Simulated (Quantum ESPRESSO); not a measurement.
# Band extrema and thermoelectric coefficients of LaScSe3 (invented, perovskite type), part 4 of 6

Wanted: the gap, valleys, effective masses and constant-relaxation-time transport of LaScSe3 (invented, perovskite type).

Quantum ESPRESSO 7.5; DFT PBE, scalar-relativistic, plane waves, GBRV ultrasoft pseudopotentials.

So far, gap on the ground-state mesh (eV): step 2 (a first look on a coarse mesh) 0.666; step 3 (relaxation) 0.727. The relaxed cell has a = 5.117 Å (conventional setting).

**5. Band mesh and path**

Transport needs the bands over the whole zone. They are solved at fixed density on 10×10×10 points, with empty bands.

File nscf.in:

```
 &control
  verbosity = 'high'
    calculation='nscf',
    prefix='x',
    outdir='./tmp',
    pseudo_dir='./pseudo',
 /
 &system
  nbnd = 31
    ibrav=0,
    nat=5,
    ntyp=3,
    ecutwfc=40.0,
    ecutrho=240.0,
    occupations='fixed',
 /
 &electrons
  diago_full_acc = .true.
  diago_thr_init = 1.0d-9
    conv_thr=1.0d-12,
    mixing_beta=0.7,
    electron_maxstep=100,
 /
ATOMIC_SPECIES
 La    138.9055  La.upf
 Sc     44.9559  Sc.upf
 Se     78.9710  Se.upf
CELL_PARAMETERS angstrom
     5.116655053    0.000000000    0.000000000
     0.000000000    5.116655053    0.000000000
     0.000000000    0.000000000    5.116655053
ATOMIC_POSITIONS crystal
 La     0.000000000   0.000000000   0.000000000
 Sc     0.500000000   0.500000000   0.500000000
 Se     0.500000000   0.500000000   0.000000000
 Se     0.500000000   0.000000000   0.500000000
 Se     0.000000000   0.500000000   0.500000000
K_POINTS automatic
 10 10 10 0 0 0
```

Started as:

```
$ OMP_NUM_THREADS=1 mpirun -n 4 pw.x -nk 4 -in nscf.in > nscf.out
```

What it wrote:

```text
[banner, memory and clock lines left out]
Program PWSCF v.7.5

     Atomic positions and unit cell read from directory:
     ./tmp/x.save/

     Message from routine setup:
     using ibrav=0 with symmetry is DISCOURAGED, use correct ibrav instead

     G-vector sticks info

     bravais-lattice index     =            0
     lattice parameter (alat)  =       9.6691  a.u.
     unit-cell volume          =     903.9721 (a.u.)^3
     number of atoms/cell      =            5
     number of atomic types    =            3
     number of electrons       =        40.00
     number of Kohn-Sham states=           31
     kinetic-energy cutoff     =      40.0000  Ry
     charge density cutoff     =     240.0000  Ry
     Exchange-correlation= SLA  PW   PBE  PBE
                           (   1   4   3   4   0   0   0)

     celldm(1)=   9.669077  celldm(2)=   0.000000  celldm(3)=   0.000000
     celldm(4)=   0.000000  celldm(5)=   0.000000  celldm(6)=   0.000000

     crystal axes: (cart. coord. in units of alat)
               a(1) = (   1.000000   0.000000   0.000000 )
               a(2) = (   0.000000   1.000000   0.000000 )
               a(3) = (   0.000000   0.000000   1.000000 )

     reciprocal axes: (cart. coord. in units 2 pi/alat)
               b(1) = (  1.000000  0.000000  0.000000 )
               b(2) = (  0.000000  1.000000  0.000000 )
               b(3) = (  0.000000  0.000000  1.000000 )

     PseudoPot. # 1 for La read from file:
     ./pseudo/La.upf
     Pseudo is Ultrasoft + core correction, Zval = 11.0
     Using radial grid of  995 points,  8 beta functions with:
                l(1) =   0
                l(2) =   0
                l(3) =   1
                l(4) =   1
                l(5) =   2
                l(6) =   2
                l(7) =   3
                l(8) =   3
     Q(r) pseudized with  8 coefficients,  rinner =    1.700   1.700   1.700
                                                       1.700   1.700   1.700
                                                       1.700

     PseudoPot. # 2 for Sc read from file:
     ./pseudo/Sc.upf
     Pseudo is Ultrasoft + core correction, Zval = 11.0
     Using radial grid of  849 points,  6 beta functions with:
                l(1) =   0
                l(2) =   0
                l(3) =   1
                l(4) =   1
                l(5) =   2
                l(6) =   2
     Q(r) pseudized with  6 coefficients,  rinner =    1.200   1.200   1.200
                                                       1.200   1.200

     PseudoPot. # 3 for Se read from file:
     ./pseudo/Se.upf
     Pseudo is Ultrasoft + core correction, Zval =  6.0
     Using radial grid of  877 points,  6 beta functions with:
                l(1) =   0
                l(2) =   0
                l(3) =   1
                l(4) =   1
                l(5) =   2
                l(6) =   2
     Q(r) pseudized with  8 coefficients,  rinner =    1.300   1.300   1.300
                                                       1.300   1.300

     atomic species   valence    mass     pseudopotential
     La               11.00   138.90550     La( 1.00)
     Sc               11.00    44.95590     Sc( 1.00)
     Se                6.00    78.97100     Se( 1.00)

     48 Sym. Ops., with inversion, found

   Cartesian axes

     site n.     atom                  positions (alat units)
         1        La     tau(   1) = (   0.0000000   0.0000000   0.0000000  )
         2        Sc     tau(   2) = (   0.5000000   0.5000000   0.5000000  )
         3        Se     tau(   3) = (   0.5000000   0.5000000   0.0000000  )
         4        Se     tau(   4) = (   0.5000000   0.0000000   0.5000000  )
         5        Se     tau(   5) = (   0.0000000   0.5000000   0.5000000  )

   Crystallographic axes

     site n.     atom                  positions (cryst. coord.)
         1        La     tau(   1) = (  0.0000000  0.0000000  0.0000000  )
         2        Sc     tau(   2) = (  0.5000000  0.5000000  0.5000000  )
         3        Se     tau(   3) = (  0.5000000  0.5000000  0.0000000  )
         4        Se     tau(   4) = (  0.5000000  0.0000000  0.5000000  )
         5        Se     tau(   5) = (  0.0000000  0.5000000  0.5000000  )

     number of k points=    56
                       cart. coord. in units 2pi/alat
        k(    1) = (   0.0000000   0.0000000   0.0000000), wk =   0.0020000
        k(    2) = (   0.0000000   0.0000000   0.1000000), wk =   0.0120000
        k(    3) = (   0.0000000   0.0000000   0.2000000), wk =   0.0120000
        k(    4) = (   0.0000000   0.0000000   0.3000000), wk =   0.0120000
        k(    5) = (   0.0000000   0.0000000   0.4000000), wk =   0.0120000
        k(    6) = (   0.0000000   0.0000000  -0.5000000), wk =   0.0060000
        [...]

                       cryst. coord.
        k(    1) = (   0.0000000   0.0000000   0.0000000), wk =   0.0020000
        k(    2) = (   0.0000000   0.0000000   0.1000000), wk =   0.0120000
        k(    3) = (   0.0000000   0.0000000   0.2000000), wk =   0.0120000
        k(    4) = (   0.0000000   0.0000000   0.3000000), wk =   0.0120000
        k(    5) = (   0.0000000   0.0000000   0.4000000), wk =   0.0120000
        k(    6) = (   0.0000000   0.0000000  -0.5000000), wk =   0.0060000
        [...]

     Dense  grid:    56667 G-vectors     FFT dimensions: (  48,  48,  48)

     Smooth grid:    31031 G-vectors     FFT dimensions: (  40,  40,  40)

     Dynamical RAM for                 wfc:       1.83 MB

     Dynamical RAM for     wfc (w. buffer):       1.83 MB

     Dynamical RAM for           str. fact:       2.59 MB

     Dynamical RAM for           local pot:       0.00 MB

     Dynamical RAM for          nlocal pot:       6.13 MB

     Dynamical RAM for                qrad:       8.96 MB

     Dynamical RAM for          rho,v,vnew:       5.13 MB

     Dynamical RAM for           G-vectors:       3.48 MB

     Dynamical RAM for          h,s,v(r/c):       0.18 MB

     Dynamical RAM for          <psi|beta>:       0.05 MB

     Dynamical RAM for                 psi:       3.65 MB

     Dynamical RAM for                hpsi:       3.65 MB

     Dynamical RAM for                spsi:       3.65 MB

     Dynamical RAM for      wfcinit/wfcrot:       3.68 MB

     Dynamical RAM for           addusdens:     121.26 MB

     The potential is recalculated from file :
     ./tmp/x.save/charge-density

     negative rho (up, down):  4.524E-02 0.000E+00
     Starting wfcs are   45 randomized atomic wfcs

     Band Structure Calculation
     Davidson diagonalization with overlap

     Computing kpt #:     1  of    14 on this pool

     Computing kpt #:     2  of    14 on this pool
     c_bands:  1 eigenvalues not converged

     Computing kpt #:     3  of    14 on this pool
     c_bands:  1 eigenvalues not converged

     Computing kpt #:     4  of    14 on this pool

     Computing kpt #:     5  of    14 on this pool

     Computing kpt #:     6  of    14 on this pool

     Computing kpt #:     7  of    14 on this pool

     Computing kpt #:     8  of    14 on this pool

     Computing kpt #:     9  of    14 on this pool

     Computing kpt #:    10  of    14 on this pool

     Computing kpt #:    11  of    14 on this pool

     Computing kpt #:    12  of    14 on this pool

     Computing kpt #:    13  of    14 on this pool

     Computing kpt #:    14  of    14 on this pool

     ethr =  1.00E-09,  avg # of iterations = 65.2

     End of band structure calculation

          k = 0.0000 0.0000 0.0000 (  3887 PWs)   bands (ev):

   -41.1269 -26.0525 -19.8166 -19.8166 -19.8166  -9.5371  -9.5371  -9.5371
    -5.0759  -3.8127  -3.8127   4.5387   4.5387   4.5387   6.6929   6.6929
     6.6929   7.8936   7.8936   7.8936   8.7497   8.7497   8.7497   8.8458
     8.8458   9.0932   9.1638   9.1638   9.1638   9.3053   9.3053

          k = 0.0000 0.0000 0.1000 (  3867 PWs)   bands (ev):

   -41.1269 -26.0524 -19.8173 -19.8166 -19.8166  -9.5428  -9.5367  -9.5367
    -5.0400  -3.8224  -3.8096   4.5038   4.5509   4.5509   6.5452   6.5623
     6.5623   7.5498   7.7962   7.7962   8.7697   8.8944   8.9202   8.9202
     8.9479   9.1055   9.1638   9.1638   9.1841   9.3842   9.3842

          k = 0.0000 0.0000 0.2000 (  3855 PWs)   bands (ev):

   -41.1270 -26.0521 -19.8192 -19.8164 -19.8164  -9.5575  -9.5355  -9.5355
    -4.9393  -3.8550  -3.8016   4.4379   4.5862   4.5862   6.2375   6.2738
     6.2738   6.8406   7.6267   7.6267   8.8188   8.9780   9.0393   9.0602
     9.0602   9.1512   9.1682   9.1682   9.3101   9.7867   9.7867

          k = 0.0000 0.0000 0.3000 (  3860 PWs)   bands (ev):

   -41.1270 -26.0518 -19.8215 -19.8163 -19.8163  -9.5755  -9.5341  -9.5341
    -4.7956  -3.9152  -3.7916   4.4207   4.6391   4.6391   5.9431   5.9760
     5.9760   6.1060   7.4728   7.4728   8.8686   9.0163   9.0662   9.0803
     9.0803   9.1719   9.1719   9.2532   9.5844  10.1259  10.3841

     [... levels at further points cut ...]
          k =-0.5000-0.5000-0.5000 (  3840 PWs)   bands (ev):

   -41.1271 -26.0497 -19.8233 -19.8233 -19.8233  -9.5639  -9.5639  -9.5639
    -3.9670  -3.9670  -3.9670   3.0142   4.2132   4.2132   4.2132   5.4056
     5.4056   8.0224   8.0224   8.0224   9.0659   9.0659   9.0659   9.1391
     9.3674   9.3674   9.3674   9.8087   9.8087   9.8087  10.1893

     highest occupied, lowest unoccupied level (ev):     8.0224    8.7497

     XML data file, pseudopotentials, collected wavefunctions
```

The job ended after 29 s (4 MPI ranks of Intel Xeon Platinum 8488C (Sapphire Rapids), shared host; peak memory 0.19 GiB).

This step gave:

- gap on the band mesh: 0.7274 eV

[end of part 4 of 6]

[Launcher and loader lines and one remark on files are left out of these logs.]

[Logs are printed without paths, hosts, clocks, repeated set-up lines and the standing remarks that a program may print on its own settings, such as how far it seeks lower states.]

[Hosts, paths, dates, database ids (printed as entryN), source tags and the programs' standing remarks are cut or masked in the printed files.]
